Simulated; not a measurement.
# Calculated records

**Is CuNi3C (Ni3CuC antiperovskite) a stable metal?**

The structure is cubic, space group Pm-3m (No. 221). The conventional cell has a = 3.695 Å, b = 3.695 Å, c = 3.695 Å, α = 90.00°, β = 90.00°, γ = 90.00°. Cu has 12 Ni at 2.61 Å nearest. Ni has 2 C at 1.85 Å and 4 Cu at 2.61 Å and 8 Ni at 2.61 Å nearest. Nearest to C lie 6 Ni at 1.85 Å. Farther neighbours are not listed.

| Property | Result |
| --- | --- |
| method | DFT PBEsol, scalar-relativistic, plane waves, PAW |
| program | unnamed code |
| settings of one run | cutoff 420 eV, 6×6×6 k-mesh, Methfessel-Paxton occupations, smearing width 0.2 eV, 2×2×2 q-mesh |
| cost | 6 runs, 6.8 min in all on 4 threads of Arm Neoverse V1, shared host (the runs of this entry) |
| notes | The structure was built from a prototype and need not be the compound’s stable phase. The program’s warnings: vibrations at or below zero. The structure is a hand-built model. The structure was built by hand as an ordered model, and its stability against other phases was not tested. |
| phonon run of the rows without a label of their own | PBEsol, q 2×2×2, k 6×6×6 |
| softest mode on the q mesh | -79.8 cm⁻¹ at q = (0.5, 0, 0) |
| highest frequency, solved or plainly interpolated | 756 cm⁻¹ |

The lattice is dynamically unstable at this level: a mode at q = (0.5, 0, 0) is imaginary, 79.8i cm⁻¹, so no harmonic coupling constant or resistivity is defined for this structure. These meshes are coarse, and single modes of a metal can move by tens of cm⁻¹ with the k mesh. The phonon runs are not spin-polarised.

[Hosts, paths, dates, database ids (printed as entryN), source tags and the programs' standing remarks are cut or masked in the printed files.]
